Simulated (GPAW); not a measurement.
## Quasiparticle gap of BiSb (puckered monolayer) in GPAW

Aim: the G0W0 gap of BiSb (puckered monolayer) on LDA, step by step.

Method: LDA and many-body steps on it, plane waves, in GPAW 26.7.0.

## (1) Starting point

The cell holds 4 atoms: 2 Sb and 2 Bi. Its edges and angles: a = 5.873 Å, b = 4.240 Å, c = 13.700 Å, α = 90.0°, β = 90.0°, γ = 90.0°. Vacuum lies along c.

Coordinates:

```cif
data_structure
_symmetry_space_group_name_H-M 'P 1'
_symmetry_Int_Tables_number 1
_cell_length_a 5.8727
_cell_length_b 4.2398
_cell_length_c 13.7000
_cell_angle_alpha 90.000
_cell_angle_beta 90.000
_cell_angle_gamma 90.000
_cell_volume 341.11
loop_
_atom_site_label
_atom_site_type_symbol
_atom_site_fract_x
_atom_site_fract_y
_atom_site_fract_z
_atom_site_occupancy
Sb1 Sb 0.09000 0.00000 0.59828 1
Bi2 Bi 0.41000 0.50000 0.59828 1
Bi3 Bi 0.59000 0.50000 0.40172 1
Sb4 Sb 0.91000 0.00000 0.40172 1
```

The start is a generated structure, not a measured one. Spin-orbit coupling is left out unless a step names it.

## (2) Relaxation

This step: GPAW 26.7.0; DFT, LDA, plane waves, PAW.

Gaps follow bond lengths, so the structure is brought to rest first.

Input file run.py:

```python
import json
import numpy as np
from gpaw.mpi import world
from ase import Atoms
from ase.constraints import FixSymmetry
from ase.filters import FrechetCellFilter
from ase.optimize import BFGS
from gpaw import GPAW, PW, FermiDirac

atoms = Atoms(['Sb', 'Bi', 'Bi', 'Sb'],
    cell=[[5.8726748315, 0.0000000000, 0.0000000000],
      [0.0000000000, 4.2397847564, 0.0000000000],
      [0.0000000000, 0.0000000000, 13.7000000000]],
    scaled_positions=[[0.0900000000, 0.0000000000, 0.5982786958],
      [0.4100000000, 0.5000000000, 0.5982786958],
      [0.5900000000, 0.5000000000, 0.4017213042],
      [0.9100000000, 0.0000000000, 0.4017213042]],
    pbc=(True, True, False))
atoms.set_constraint(FixSymmetry(atoms))
atoms.calc = GPAW(mode=PW(550),
    xc='LDA',
    kpts={'size': (6, 6, 1), 'gamma': True},
    occupations=FermiDirac(0.02),
    convergence={'density': 1e-5},
    txt='relax.txt')
steps = []
opt = BFGS(FrechetCellFilter(atoms, mask=[1, 1, 0, 0, 0, 1]), logfile='bfgs.log')
opt.attach(lambda: steps.append([atoms.get_potential_energy(), atoms.cell[:], atoms.positions.copy(), atoms.get_forces()]))
converged = opt.run(fmax=0.03, steps=50)
res = {'converged': bool(converged), 'steps': steps, 'cell': atoms.cell[:], 'frac': atoms.get_scaled_positions()}

if world.rank == 0:
    with open('result.json', 'w') as f:
        json.dump(res, f, default=lambda x: x.tolist())
```

The run is started by

```bash
> mpirun -n 8 gpaw python run.py
```

Numbers of over 12 decimals in the logs are rounded to 6 here.

The program printed:

```text
Step     Time          Energy          fmax
BFGS:    0       -19.631963        1.093912
BFGS:    1       -19.690905        0.870531
BFGS:    2       -19.799348        0.570199
[...]
BFGS:   26       -20.249472        0.035440
BFGS:   27       -20.249586        0.008792
```

The job ended after 6.5 min (8 MPI ranks of Arm Neoverse V2, shared host; peak memory 3.4 GiB; 46 min of CPU time).

The steps of the relaxation (22 of 28):

| step | energy less that of the first step (eV) | largest force (eV/Å) |
| --- | --- | --- |
| 1 | 0.0000 | 1.0939 |
| 2 | -0.0589 | 0.8697 |
| 4 | -0.1781 | 0.2063 |
| 5 | -0.2394 | 0.3173 |
| 6 | -0.2914 | 0.5231 |
| 7 | -0.3258 | 0.5419 |
| 9 | -0.3782 | 0.3612 |
| 10 | -0.4037 | 0.3650 |
| 11 | -0.4490 | 0.5451 |
| 13 | -0.5257 | 0.4992 |
| 14 | -0.5452 | 0.3926 |
| 15 | -0.5679 | 0.4396 |
| 16 | -0.5915 | 0.3492 |
| 18 | -0.6138 | 0.0945 |
| 19 | -0.6146 | 0.0684 |
| 20 | -0.6148 | 0.0549 |
| 22 | -0.6154 | 0.0573 |
| 23 | -0.6157 | 0.0605 |
| 24 | -0.6160 | 0.0643 |
| 25 | -0.6164 | 0.0626 |
| 27 | -0.6175 | 0.0357 |
| 28 | -0.6176 | 0.0088 |

The atoms that moved most (Å):

| atom | dx | dy | dz | length |
| --- | --- | --- | --- | --- |
| Bi2 | 0.226 | 0.000 | 0.125 | 0.258 |
| Bi3 | -0.226 | 0.000 | -0.125 | 0.258 |
| Sb1 | -0.254 | 0.000 | 0.034 | 0.256 |
| Sb4 | 0.254 | 0.000 | -0.034 | 0.256 |

Final coordinates:

```xyz
4
Lattice="4.7098 0.0000 0.0000 0.0000 4.3972 0.0000 0.0000 0.0000 13.7000" Properties=species:S:1:pos:R:3
Sb    0.1698    0.0000    8.2307
Bi    2.1572    2.1986    8.3214
Bi    2.5526    2.1986    5.3786
Sb    4.5400    0.0000    5.4693
```

## (3) Ground state

The ground-state density comes first.

Input file run.py:

```python
import json
import numpy as np
from gpaw.mpi import world
from ase import Atoms
from gpaw import GPAW, PW, FermiDirac

atoms = Atoms(['Sb', 'Bi', 'Bi', 'Sb'],
    cell=[[4.7098191862, 0.0000000000, 0.0000000000],
      [0.0000000000, 4.3972448354, 0.0000000000],
      [0.0000000000, 0.0000000000, 13.7000000000]],
    scaled_positions=[[0.0360564499, 0.0000000000, 0.6007781339],
      [0.4580322845, 0.5000000000, 0.6074024393],
      [0.5419677155, 0.5000000000, 0.3925975607],
      [0.9639435501, 0.0000000000, 0.3992218661]],
    pbc=(True, True, False))
calc = GPAW(mode=PW(450),
    xc='LDA',
    kpts={'size': (8, 8, 1), 'gamma': True},
    occupations=FermiDirac(0.001),
    nbands=-8,
    convergence={'density': 1e-6, 'bands': -3},
    maxiter=100,
    txt='gs.txt')
atoms.calc = calc
res = {'energy': atoms.get_potential_energy()}
kpts = calc.get_ibz_k_points()
res['kpts'] = kpts
res['eigenvalues'] = [calc.get_eigenvalues(kpt=k) for k in range(len(kpts))]
res['n_electrons'] = calc.get_number_of_electrons()
calc.write('gs.gpw')

if world.rank == 0:
    with open('result.json', 'w') as f:
        json.dump(res, f, default=lambda x: x.tolist())
```

The run is started by

```bash
> mpirun -n 8 gpaw python run.py
```

The program printed:

```text
__  _  _
 | _ |_)|_||  |
 |__||  | ||/\| - 26.7.0

Input parameters:
  mode=PW(ecut=450.000000),
  convergence={'density': 1e-06, 'bands': -3},
  kpts=MonkhorstPack(size=(8, 8, 1), gamma=True),
  maxiter=100,
  nbands=-8,
  occupations=Occupations(name='fermi-dirac', width=0.001, fixmagmom=False),
  xc=XC(name='LDA')
  [... matrices ...]
Diagonalizing LCAO Hamiltonian
Converting LCAO to pw mode
    .-----------.
   /|           |
  / |           |
 *  |           |
 |  |           |
 |  |           |
 |  |           |
 |  |           |
 |  |   Bi      |
 |  |           |
 Sb |           |
 |  |           |
 |  |    Bi     |
 |  |        Sb |
 |  |           |
 |  |           |
 |  |           |
 |  .-----------.
 | /           /
 |/           /
 *-----------*

Atoms  # Å, Bohr magnetons
|   | symbol |        x |        y |        z |    initial magnetic moments |
| 0 |     Sb | 0.169819 | 0.000000 | 8.230660 | ( 0.0000,  0.0000,  0.0000) |
| 1 |     Bi | 2.157249 | 2.198622 | 8.321413 | ( 0.0000,  0.0000,  0.0000) |
| 2 |     Bi | 2.552570 | 2.198622 | 5.378587 | ( 0.0000,  0.0000,  0.0000) |
| 3 |     Sb | 4.540000 | 0.000000 | 5.469340 | ( 0.0000,  0.0000,  0.0000) |

Unit cell  # Å
| periodic |        x |        y |         z |   lengths |    angles |
|      yes | 4.709819 | 0.000000 |  0.000000 |  4.709819 | 90.000000 |
|      yes | 0.000000 | 4.397245 |  0.000000 |  4.397245 | 90.000000 |
|       no | 0.000000 | 0.000000 | 13.700000 | 13.700000 | 90.000000 |

Number of symmetries: 4
Symmetry operations  # r_c * U_cc + t_c -> r_c
|   | kind |            matrix            |
| 0 |  E   |  1, 0, 0,  0, 1, 0,  0, 0, 1 |
| 1 |  σ   |  1, 0, 0,  0,-1, 0,  0, 0, 1 |
| 2 |  C2  | -1, 0, 0,  0, 1, 0,  0, 0,-1 |
| 3 |  i   | -1, 0, 0,  0,-1, 0,  0, 0,-1 |

BZ-sampling:
  Number of BZ points: 64
  Number of IBZ points: 25

  Monkhorst-Pack size: [8, 8, 1]
  Monkhorst-Pack shift: [0.0625, 0.0625, 0.0]

K-points  # in reciprocal-cell coordinates
|     |                                coordinates |     weight |
|   0 | (  0.00000000,   0.00000000,   0.00000000) | 0.01562500 |
|   1 | (  0.00000000,   0.12500000,   0.00000000) | 0.03125000 |
|   2 | (  0.00000000,   0.25000000,   0.00000000) | 0.03125000 |
|   3 | (  0.00000000,   0.37500000,   0.00000000) | 0.03125000 |
|   4 | (  0.00000000,   0.50000000,   0.00000000) | 0.01562500 |
|   5 | (  0.12500000,   0.00000000,   0.00000000) | 0.03125000 |
|   6 | (  0.12500000,   0.12500000,   0.00000000) | 0.06250000 |
|   7 | (  0.12500000,   0.25000000,   0.00000000) | 0.06250000 |
|   8 | (  0.12500000,   0.37500000,   0.00000000) | 0.06250000 |
|   9 | (  0.12500000,   0.50000000,   0.00000000) | 0.03125000 |
| ... |                                            |            |
|  24 | (  0.50000000,   0.50000000,   0.00000000) | 0.01562500 |

Plane wave coefficients: 6194
Cutoff: 450.000000 eV

Spin-components: 1 (collinear spins)
Bands:           38
Projectors:      24
Spin-degeneracy: 2
Datatype:        complex128

  Storage: CPU
  Wave functions: 93_282_400 bytes (11_660_300 per core)
  Projectors: 61_370_000 bytes (7_671_250 per core)
  [... matrices ...]
Parallelization:
  kpt:    4
  domain: 2
  band:   1

Density:
  Valence electrons: 60.0
  Components: 1
  Grid points: [24 24 70]
  Charge: 0.0  # |e|

Potential:
  Grid points: [24 24 70]

species:
  Sb:
    name:    Antimony
    Z:       51.0
    valence: 15
    core:    36
    charge:  0.0  # [|e|]
    compensation charges:
      type: gauss
      rc: 0.36  # [Å]
      lmax: 2
    cutoffs:
      filter: 2.23  # [Å]
      core: 2.23  # [Å]
    projectors
    | kind |    occ | energy [eV] | rcut [Å] |
    |   5s |  2.000 |     -13.069 |    1.154 |
    |   5p |  3.000 |      -4.994 |    1.233 |
    |   4d | 10.000 |     -33.564 |    1.196 |
    |    s |        |      14.142 |    1.154 |
    |    p |        |      22.217 |    1.233 |
    |    d |        |      -6.353 |    1.196 |

    Using partial waves for Sb as LCAO basis

  Bi:
    name:    Bismuth
    Z:       83.0
    valence: 15
    core:    68
    charge:  0.0  # [|e|]
    compensation charges:
      type: gauss
      rc: 0.38  # [Å]
      lmax: 2
    cutoffs:
      filter: 2.23  # [Å]
      core: 2.33  # [Å]
    projectors
    | kind |    occ | energy [eV] | rcut [Å] |
    |   6s |  2.000 |     -14.665 |    1.286 |
    |   6p |  3.000 |      -4.777 |    1.275 |
    |   5d | 10.000 |     -27.225 |    1.349 |
    |    s |        |      12.546 |    1.286 |
    |    p |        |      22.434 |    1.275 |
    |    d |        |      -0.013 |    1.349 |

    Using partial waves for Bi as LCAO basis

Reference energy: -1521341.567962  # eV

eigensolver:
  PPCG
  Converge bands: -3
  niter=2

density mixing:
  MSR1-Mixer
  Pratt-step length: 0.05
  Maximum mixing coefficient: 0.75
  Old densities: 10
  SVD Regularization: 0.005
  Good broyden scale: 1.0
  Trust region scale: 1.0
  Backstep threshold: 4.0
  History deletion threshold: 6.0
  Fourier metric: weight=20.0, sigma=0.015

occupation numbers:
  Fermi-Dirac:
    width: 0.0010  # eV

poisson solver:
  ecut: 3600.000000  # eV

xc functional:
  name: None

Initialization done in: 1.077 s

convergence criteria:
- Maximum integral of absolute [dens]ity change: 1e-06 electrons / valence electron
- Maximum [total energy] change in last 3 cyles: 0.0005 eV / valence electron
- Maximum integral of absolute [eigenst]ate change: 4e-08 eV^2 / valence electron
maximum number of iterations: 100

SCF iterations
|iter     |     time |      energy | eigst |  dens |
|iter:   1|  |  -20.193510 | +0.88 |       |
|iter:   2|  |  -20.223688 | -0.16 | -1.56 |
|iter:   3|  |  -20.146994 | -0.53 | -1.60 |
|iter:   4|  |  -20.136994 | -0.54 | -1.98 |
|iter:   5|  |  -20.136768c| -1.15 | -2.45 |
|iter:   6|  |  -20.137157c| -1.52 | -2.75 |
|iter:   7|  |  -20.137298c| -1.63 | -3.26 |
|iter:   8|  |  -20.137325c| -1.27 | -3.79 |
|iter:   9|  |  -20.137330c| -2.06 | -4.45 |
|iter:  10|  |  -20.137331c| -2.64 | -4.78 |
|iter:  11|  |  -20.137331c| -3.21 | -5.11 |
|iter:  12|  |  -20.137332c| -3.75 | -5.66 |
|iter:  13|  |  -20.137332c| -4.24 | -6.19c|
|iter:  14|  |  -20.137332c| -4.78 | -6.63c|
|iter:  15|  |  -20.137332c| -5.26 | -7.00c|
|iter:  16|  |  -20.137332c| -5.73 | -7.31c|
|iter:  17|  |  -20.137332c| -6.17 | -7.93c|
|iter:  18|  |  -20.137332c| -6.56 | -8.09c|
|iter:  19|  |  -20.137332c| -6.96 | -8.32c|
|iter:  20|  |  -20.137332c| -7.29 | -8.83c|
|iter:  21|  |  -20.137332c| -7.65c| -8.66c|

Converged in 21 steps
SCF loop duration: 28.037 s (1.335 s/step)
Energy contributions relative to reference atoms: (reference = -1521341.567962)
  [... matrices ...]
Energy contributions:
  Kinetic:          33.755522
  Coulomb:         -32.842973
  Zero:             -2.336253
  External:          0.000000
  Xc:              -18.713628
  Entropy:          -0.000000
  Spinorbit:         0.000000
  ----------------------------
  Free energy:     -20.137332
  Extrapolated:    -20.137332

dipole moment: (0.000001, -32.018609, 0.000004)  # |e|*Ang

Fermi level: 0.619
Eigenvalues  # (at kpt = [0.000, 0.000, 0.000])
| band index |      eig [eV] | occ [0-2] |
|          0 |       -28.262 |     2.000 |
|        ... |               |           |
|         22 |        -7.821 |     2.000 |
|         23 |        -5.604 |     2.000 |
|         24 |        -3.315 |     2.000 |
|         25 |        -2.637 |     2.000 |
|         26 |        -2.331 |     2.000 |
|         27 |        -1.133 |     2.000 |
|         28 |        -0.911 |     2.000 |
|         29 |         0.499 |     2.000 |
|         30 |         0.800 |     0.000 |
|         31 |         2.757 |     0.000 |
|         32 |         3.195 |     0.000 |
|         33 |         3.705 |     0.000 |
|         34 |         3.921 |     0.000 |
|         35 |         5.296 |     0.000 |
|         36 |         5.321 |     0.000 |
|         37 |         5.538 |     0.000 |

Gap: 0.219 eV
Transition (v -> c):
  (s=0, k=15, n=29, [0.38, 0.00, 0.00]) -> (s=0, k=0, n=30, [0.00, 0.00, 0.00])
Direct/indirect transitions are different
Direct gap: 0.301 eV
Transition at: (s=0, k=0, n=29, [0.00, 0.00, 0.00])
vacuum-level: 4.666  # V
# Writing to gs.gpw (mode='')
  [... matrices ...]
```

Run time: 31 s. Hardware: 8 MPI ranks; peak memory 1.5 GiB; 4.1 min of CPU time.

This step gave:

| Property | Result |
| --- | --- |
| total energy | -20.14 eV |
| gap | 0.2189 eV |
| k of the valence top | 0.375, 0, 0 |
| k of the conduction bottom | 0, 0, 0 |
| least direct gap | 0.3008 eV |

The gap is indirect, with the least direct gap 0.08 eV higher.

## (4) Empty states on the mesh, 4×4×1 mesh, 309 bands

The sums over transitions need many empty states on a uniform mesh; this step solves for them.

Input file run.py:

```python
import json
import numpy as np
from gpaw.mpi import world
from gpaw import GPAW

calc = GPAW('gs.gpw').fixed_density(kpts={'size': (4, 4, 1), 'gamma': True},
    nbands=360,
    convergence={'bands': 309},
    txt='nscf.txt')
calc.write('full.gpw', mode='all')
res = {}
kpts = calc.get_ibz_k_points()
res['kpts'] = kpts
res['eigenvalues'] = [calc.get_eigenvalues(kpt=k) for k in range(len(kpts))]
res['n_electrons'] = calc.get_number_of_electrons()

if world.rank == 0:
    with open('result.json', 'w') as f:
        json.dump(res, f, default=lambda x: x.tolist())
```

The run is started by

```bash
> mpirun -n 8 gpaw python run.py
```

The program printed:

```text
Diagonalizing LCAO Hamiltonian
Converting LCAO to pw mode
convergence criteria:
- Maximum integral of absolute [eigenst]ate change: 4e-08 eV^2 / valence electron
maximum number of iterations: 100

SCF iterations
|iter     |     time |      energy | eigst |  dens |
|iter:   1|  |             | +4.21 |       |
|iter:   2|  |             | +3.00 |       |
|iter:   3|  |             | +1.95 |       |
[...]
|iter:  16|  |             | -7.03 |       |
|iter:  17|  |             | -7.31 |       |
|iter:  18|  |             | -7.66c|       |
SCF steps: 18
  __  _  _
 | _ |_)|_||  |
 |__||  | ||/\| - 26.7.0

Input parameters:
  mode=PW(ecut=450.000000),
  convergence={'bands': 309},
  gpts=array([24, 24, 70]),
  kpts=MonkhorstPack(size=(4, 4, 1), gamma=True),
  maxiter=100,
  nbands=360,
  occupations=Occupations(name='fermi-dirac', width=0.001, fixmagmom=False),
  parallel={},
  xc=XC(name='LDA')
# Writing to full.gpw (mode='all')
  [... matrices ...]

timing:  # [seconds]
  Total: 0.187  # ━━━━━━━━━━━━━━━━━━━━━━━━━━━━━━━━━━━━━━━━━━━━━━━━━━━━━━━━━━━
```

Elapsed: 2.6 min, on 8 MPI ranks; peak memory 1.9 GiB; 21 min of CPU time.

Numbers from this step:

```yaml
gap: 0.3008 eV
k_of_the_valence_top: 0, 0, 0
k_of_the_conduction_bottom: 0, 0, 0
least_direct_gap: 0.3008 eV
k_points_computed: 9
lowest_point_of_the_top_converged_band_above_the_valence_top: 54.7692 eV
```

On this mesh the gap is 0.301 eV. The earlier step found 0.219 eV, so this mesh misses an edge.

[end of part 1 of 2]

[Paths, hosts, dates, memory and timing lines, banners, echoed tables and standing remarks are left out of the program output.]

[Logs are printed without paths, hosts, clocks, repeated set-up lines and the standing remarks that a program may print on its own settings, such as how far it seeks lower states.]

[Runs of the session that timed out or met a known fault of the program may be left out.]

[Hosts, paths, dates, database ids (printed as entryN), source tags and the programs' standing remarks are cut or masked in the printed files.]
